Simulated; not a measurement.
# Photoemission of amorphous Ga2O3, part 5 of 7

Aim: make a small model of amorphous Ga2O3 and see how disorder spreads its core levels and valence spectrum.

DFT, PBE, plane-wave PAW, scalar-relativistic; PAW set soft_1.

So far. Step 5 (Dynamics at 300 K): Beyond half the shortest lattice vector, 3.7 Å, g(r) counts periodic images.

## Step 6: Relaxing the atoms

The quenched cell is relaxed to a local minimum.

The input, input.yaml:

```yaml
crystal:
  lattice:
    - [7.4356147782, 0.0, 0.0]
    - [0.0, 7.4356147782, 0.0]
    - [0.0, 0.0, 7.4356147782]
  atoms:
    - { symbol: Ga, position: [0.4439439972, 0.3436080174, 0.5555239119] }
    - { symbol: Ga, position: [0.1788061555, 1.1595238437, 0.8948156793] }
    - { symbol: Ga, position: [-0.3386093751, 1.0201641054, 0.6889566384] }
    - { symbol: Ga, position: [0.666618413, 0.0716626098, 0.2991493245] }
    - { symbol: Ga, position: [0.780802015, 0.4467003518, 0.8125426325] }
    - { symbol: Ga, position: [0.4467009673, 0.4566628142, 0.112956328] }
    - { symbol: Ga, position: [0.1784169926, 0.7498624147, 0.8240710366] }
    - { symbol: Ga, position: [0.7921562271, 0.732788863, 0.4430048177] }
    - { symbol: Ga, position: [0.2401922336, 1.1011301651, 0.2705102337] }
    - { symbol: Ga, position: [-0.0690970637, 0.3682387803, 0.1908992403] }
    - { symbol: Ga, position: [0.0958797325, 0.7715460452, 1.1459678586] }
    - { symbol: Ga, position: [0.3823371208, 0.7412313216, 0.4624959547] }
    - { symbol: Ga, position: [0.7164637834, 0.7880903908, 1.0200250206] }
    - { symbol: Ga, position: [0.0814600687, 0.434811796, 0.557323424] }
    - { symbol: O, position: [0.2425447489, 0.3166076286, 0.7018749537] }
    - { symbol: O, position: [0.8464953508, -0.006417242, 0.4921817555] }
    - { symbol: O, position: [1.2490946339, 0.9711999558, -0.2376260212] }
    - { symbol: O, position: [0.0482449709, 0.0460434812, 0.0968800401] }
    - { symbol: O, position: [0.6486932166, 0.9998633483, -0.0728154392] }
    - { symbol: O, position: [0.7012743295, 0.2958328266, 0.2272110945] }
    - { symbol: O, position: [0.6298573404, 0.2735619913, 0.6975766151] }
    - { symbol: O, position: [0.4386288945, 0.5219412181, 0.3732008353] }
    - { symbol: O, position: [0.8577120936, 0.5253866414, 0.5939555203] }
    - { symbol: O, position: [0.3436074548, 0.2350241332, 1.0740043155] }
    - { symbol: O, position: [0.4613735943, 0.116745652, 0.4389254925] }
    - { symbol: O, position: [0.9652188885, 0.3277159152, 0.9405243603] }
    - { symbol: O, position: [0.5784357082, 0.7669275535, 0.6157544967] }
    - { symbol: O, position: [0.0915674237, 0.2804369954, 0.3599969914] }
    - { symbol: O, position: [0.1884471252, 0.6501599064, 0.5982538247] }
    - { symbol: O, position: [-0.0673660265, 0.6102920615, 0.2702096533] }
    - { symbol: O, position: [0.6442122411, 0.5436703748, 0.9845209133] }
    - { symbol: O, position: [0.2920899634, 0.6482207918, 0.0385230969] }
    - { symbol: O, position: [0.6200189804, 0.8315015832, 0.2518978346] }
    - { symbol: O, position: [0.9547125766, 0.7372837451, 0.9392929012] }
    - { symbol: O, position: [0.2262446187, 0.8777021644, 0.3353914092] }
kpoints:
  mp_grid: { grid: [2, 2, 2] }
scf:
  occupations: { method: fermi_dirac, width: 0.03 }
  n_extra_bands: 25
hamiltonian:
  xc: pbe
  pseudopotentials: { kind: paw, paw: { folder: soft_1 } }
output:
  forces: true
relax:
  f_tol: 0.05
  max_steps: 60
```

On the command line:

```bash
$ dft run input.yaml --threads 8 --pin off --max-ram 23552MiB --backend cpu --events-out ev --progress --plain --runs-dir out
```

Numbers of over 12 decimals in the logs are rounded to 6 here.

What it wrote:

```text
[...]
Crystal: 35 atoms, lattice volume = 411.103 Å³
Basis set: ecut = 420 eV, 8121 PW (Γ), exchange–correlation on 100×100×100 points (8 copies of the dense FFT grid, shifted against one another)
Bands: 179, of which v1, the nominal top of the filled ones, is band 154 counted from 1 (153 counted from 0)
Symmetry: 1 space group operations
[...]
k-points: 8
[...]
SCF iter   1: F=—  HF=-64891.958241 eV  |F-HF|=—  |Δ(HF+E_count)|=         —  Δρ=1.15e-1  dr2=2.87e1  ethr=3.10e-3  ⟨swp⟩=6.0  Hψ=4687  notcnv=0  defer=50
[...]
SCF iter  10: F=-64882.477214 eV  HF=-64882.477209 eV  |F-HF|=4.90e-6  |Δ(HF+E_count)|=   4.12e-6  Δρ=2.53e-5  dr2=3.52e-6  ethr=2.03e-8  ⟨swp⟩=4.0  Hψ=4293  notcnv=0
SCF 1 converged in 10 iterations: F = -64882.477214 eV  dr2 = 3.52e-6
[...]
relax step   1: F+E_penalty+E_count = -64882.47721439 eV  Δ(F+E_penalty+E_count) = +0.000e0 eV  max|allowed force component| = 2.451e0 eV/Å  Δτ_max = 0.0000 Å  (10 SCF iters, dr2 threshold 6.25e-5 eV, accepted)
[...]
SCF iter   7: F=-64883.602716 eV  HF=-64883.602728 eV  |F-HF|=1.15e-5  |Δ(HF+E_count)|=   3.45e-5  Δρ=7.96e-5  dr2=2.09e-5  ethr=1.40e-8  ⟨swp⟩=3.2  Hψ=3937  notcnv=0
SCF 2 converged in 7 iterations: F = -64883.602716 eV  dr2 = 2.09e-5
relax step   2: F+E_penalty+E_count = -64883.60271628 eV  Δ(F+E_penalty+E_count) = -1.126e0 eV  max|allowed force component| = 1.490e0 eV/Å  Δτ_max = 0.1216 Å  (7 SCF iters, dr2 threshold 1.00e-4 eV, accepted)
SCF iter   1: F=—  HF=-64884.369002 eV  |F-HF|=—  |Δ(HF+E_count)|=         —  Δρ=2.77e-2  dr2=1.08e0  ethr=2.67e-3  ⟨swp⟩=4.0  Hψ=3592  notcnv=0  defer=61
[...]
SCF iter   7: F=-64884.086077 eV  HF=-64884.086094 eV  |F-HF|=1.70e-5  |Δ(HF+E_count)|=   6.26e-5  Δρ=9.82e-5  dr2=3.39e-5  ethr=2.84e-8  ⟨swp⟩=4.0  Hψ=4668  notcnv=0
SCF 3 converged in 7 iterations: F = -64884.086077 eV  dr2 = 3.39e-5
relax step   3: F+E_penalty+E_count = -64884.08607709 eV  Δ(F+E_penalty+E_count) = -4.834e-1 eV  max|allowed force component| = 1.975e-1 eV/Å  Δτ_max = 0.2000 Å  (7 SCF iters, dr2 threshold 1.00e-4 eV, accepted)
[...]
relax step   4: F+E_penalty+E_count = -64884.16497971 eV  Δ(F+E_penalty+E_count) = -7.890e-2 eV  max|allowed force component| = 2.232e-1 eV/Å  Δτ_max = 0.2000 Å  (11 SCF iters, accepted)
[...]
relax step   5: F+E_penalty+E_count = -64884.21593692 eV  Δ(F+E_penalty+E_count) = -5.096e-2 eV  max|allowed force component| = 3.777e-1 eV/Å  Δτ_max = 0.1530 Å  (9 SCF iters, dr2 threshold 3.11e-6 eV, accepted)
[...]
relax step   6: F+E_penalty+E_count = -64884.28507984 eV  Δ(F+E_penalty+E_count) = -6.914e-2 eV  max|allowed force component| = 9.180e-2 eV/Å  Δτ_max = 0.1168 Å  (6 SCF iters, dr2 threshold 1.00e-4 eV, accepted)
SCF iter   1: F=—  HF=-64884.299719 eV  |F-HF|=—  |Δ(HF+E_count)|=         —  Δρ=4.58e-3  dr2=2.89e-2  ethr=1.70e-4  ⟨swp⟩=4.1  Hψ=3042  notcnv=0  defer=157
[...]
SCF iter   9: F=-64884.292715 eV  HF=-64884.292715 eV  |F-HF|=1.48e-8  |Δ(HF+E_count)|=   2.78e-8  Δρ=1.85e-6  dr2=1.78e-8  ethr=3.25e-11  ⟨swp⟩=4.0  Hψ=4566  notcnv=0
SCF 7 converged in 9 iterations: F = -64884.292715 eV  dr2 = 1.78e-8
relax step   7: F+E_penalty+E_count = -64884.29271523 eV  Δ(F+E_penalty+E_count) = -7.635e-3 eV  max|allowed force component| = 3.515e-2 eV/Å  Δτ_max = 0.0438 Å  (9 SCF iters, accepted)
SCF converged after 9 iterations
Free energy (F): -64884.292715 eV
[...]
Internal energy: -64884.292715 eV  (E = F + TS)
E sigma→0 (E₀):  -64884.292715 eV
Fermi energy:    7.741556 eV
[...]
--- Forces (eV/Å), atoms counted from 1 ---
  atom   1  Ga    -0.00092848     0.01315222    -0.02386960
  atom   2  Ga     0.00001708    -0.01109243     0.00661699
  atom   3  Ga     0.03515079    -0.01064045     0.02273752
  atom   4  Ga     0.02196139     0.00231488    -0.00934065
  atom   5  Ga    -0.00015172     0.00234781     0.00569060
  atom   6  Ga     0.01352257    -0.00254195     0.00777108
  atom   7  Ga     0.00208871    -0.00024902     0.00460173
  atom   8  Ga    -0.00724418     0.00985093    -0.00341126
  atom   9  Ga    -0.00017718    -0.01137932    -0.00345124
  atom  10  Ga    -0.01415868    -0.01956485     0.00619048
  atom  11  Ga     0.01526975     0.00442812     0.01394224
  atom  12  Ga    -0.00529496     0.01472032    -0.01995991
  atom  13  Ga    -0.02146124     0.01393453     0.00912775
  atom  14  Ga    -0.01432568    -0.00738740    -0.00953552
  atom  15  O      0.00039394     0.00099564    -0.01510372
  atom  16  O      0.00030062    -0.00562614     0.00818927
  atom  17  O     -0.02210914     0.00302762    -0.00736517
  atom  18  O      0.00905271     0.00317373     0.01213603
  atom  19  O     -0.00367489    -0.00538782    -0.01705392
  atom  20  O     -0.00769011     0.00598065    -0.00088341
  atom  21  O      0.00928501     0.01523691    -0.00060770
  atom  22  O     -0.00025769    -0.01468602     0.00223208
  atom  23  O      0.00781864     0.00614263    -0.00328971
  atom  24  O     -0.00547308     0.00197770     0.00262234
  atom  25  O     -0.00666635     0.00819210     0.00574934
  atom  26  O     -0.00044540    -0.00092035    -0.00232396
  atom  27  O     -0.01682935    -0.00697660    -0.00673347
  atom  28  O     -0.00385034     0.00968173     0.00572303
  atom  29  O      0.00729984    -0.00777135     0.01179083
  atom  30  O      0.00162056    -0.00916873     0.00039261
  atom  31  O     -0.00337588    -0.00267458    -0.00704339
  atom  32  O     -0.00212836     0.01339309    -0.00429246
  atom  33  O     -0.00059825    -0.00184591     0.00693750
  atom  34  O      0.03224472    -0.00633469    -0.00668058
  atom  35  O     -0.01911504    -0.00434069     0.00857955
  max |Σ_I F_I| component: 8.53e-5 eV/Å
--- Relaxed structure (7 steps of the walk, 7 accepted, 0 SCFs on fresh bases) ---
  F+E_penalty+E_count = -64884.29271523 eV   max|allowed force component| = 3.515e-2 eV/Å
  atoms:
    - { symbol: Ga, position: [0.429678, 0.332641, 0.543836] }
    - { symbol: Ga, position: [0.181362, 1.170797, 0.883307] }
    - { symbol: Ga, position: [-0.422236, 1.005054, 0.717436] }
    - { symbol: Ga, position: [0.682913, 0.075166, 0.317693] }
    - { symbol: Ga, position: [0.767246, 0.408701, 0.809944] }
    - { symbol: Ga, position: [0.463447, 0.461755, 0.119177] }
    - { symbol: Ga, position: [0.205122, 0.754443, 0.829206] }
    - { symbol: Ga, position: [0.785142, 0.744827, 0.473098] }
    - { symbol: Ga, position: [0.241670, 1.115106, 0.257570] }
    - { symbol: Ga, position: [-0.079197, 0.387064, 0.169338] }
    - { symbol: Ga, position: [0.103063, 0.770370, 1.156556] }
    - { symbol: Ga, position: [0.378693, 0.741963, 0.464114] }
    - { symbol: Ga, position: [0.740099, 0.785777, 1.010068] }
    - { symbol: Ga, position: [0.063118, 0.451603, 0.530286] }
    - { symbol: O, position: [0.214182, 0.304660, 0.668778] }
    - { symbol: O, position: [0.807151, -0.00334644, 0.527740] }
    - { symbol: O, position: [1.312417, 0.973894, -0.223441] }
    - { symbol: O, position: [0.084768, 0.019310, 0.074668] }
    - { symbol: O, position: [0.682976, 1.003611, -0.064537] }
    - { symbol: O, position: [0.697407, 0.299842, 0.221074] }
    - { symbol: O, position: [0.590388, 0.265992, 0.715096] }
    - { symbol: O, position: [0.430224, 0.512147, 0.368610] }
    - { symbol: O, position: [0.837382, 0.525115, 0.601714] }
    - { symbol: O, position: [0.344194, 0.254011, 1.063613] }
    - { symbol: O, position: [0.449760, 0.119480, 0.414483] }
    - { symbol: O, position: [0.969659, 0.331848, 0.930823] }
    - { symbol: O, position: [0.566113, 0.763373, 0.619965] }
    - { symbol: O, position: [0.075083, 0.287800, 0.339869] }
    - { symbol: O, position: [0.196742, 0.647834, 0.611296] }
    - { symbol: O, position: [-0.044289, 0.614689, 0.295614] }
    - { symbol: O, position: [0.647726, 0.554292, 0.974470] }
    - { symbol: O, position: [0.301429, 0.652337, 0.040938] }
    - { symbol: O, position: [0.663463, 0.826572, 0.252529] }
    - { symbol: O, position: [0.971674, 0.716961, 0.933942] }
    - { symbol: O, position: [0.218610, 0.880033, 0.349104] }
```

Wall time 39 s (8 threads of Arm Neoverse V2, shared host); peak memory 2.7 GiB.

The steps of the relaxation:

| step | energy less that of the first step (eV) | largest force component (eV/Å) |
| --- | --- | --- |
| 1 | 0.0000 | 2.4513 |
| 2 | -1.1255 | 1.4902 |
| 3 | -1.6089 | 0.1975 |
| 4 | -1.6878 | 0.2232 |
| 5 | -1.7387 | 0.3777 |
| 6 | -1.8079 | 0.0918 |
| 7 | -1.8155 | 0.0351 |

The atoms that moved most (Å):

| atom | dx | dy | dz | length |
| --- | --- | --- | --- | --- |
| Ga3 | -0.622 | -0.112 | 0.212 | 0.666 |
| O17 | 0.471 | 0.020 | 0.105 | 0.483 |
| O16 | -0.293 | 0.023 | 0.264 | 0.395 |
| O18 | 0.272 | -0.199 | -0.165 | 0.375 |
| O15 | -0.211 | -0.089 | -0.246 | 0.336 |
| O21 | -0.293 | -0.056 | 0.130 | 0.326 |
| O33 | 0.323 | -0.037 | 0.005 | 0.325 |
| Ga5 | -0.101 | -0.283 | -0.019 | 0.301 |

This step gave:

- free energy: -64884.2927 eV
- Fermi energy: 7.742 eV
- gap by band count: 1.725 eV

The relaxation ends 52 meV an atom lower, with a largest force component of 0.035 eV/Å.

(Continued in part 6 of 7.)

[Logs are printed without paths, hosts, clocks, repeated set-up lines and the standing remarks that a program may print on its own settings, such as how far it seeks lower states.]

[Hosts, paths, dates, database ids (printed as entryN), source tags and the programs' standing remarks are cut or masked in the printed files.]

[Maps of the electrostatic potential energy from the program leave out the sawtooth potential of an applied field or a dipole correction, so their vacuum need not be flat; work functions include it.]
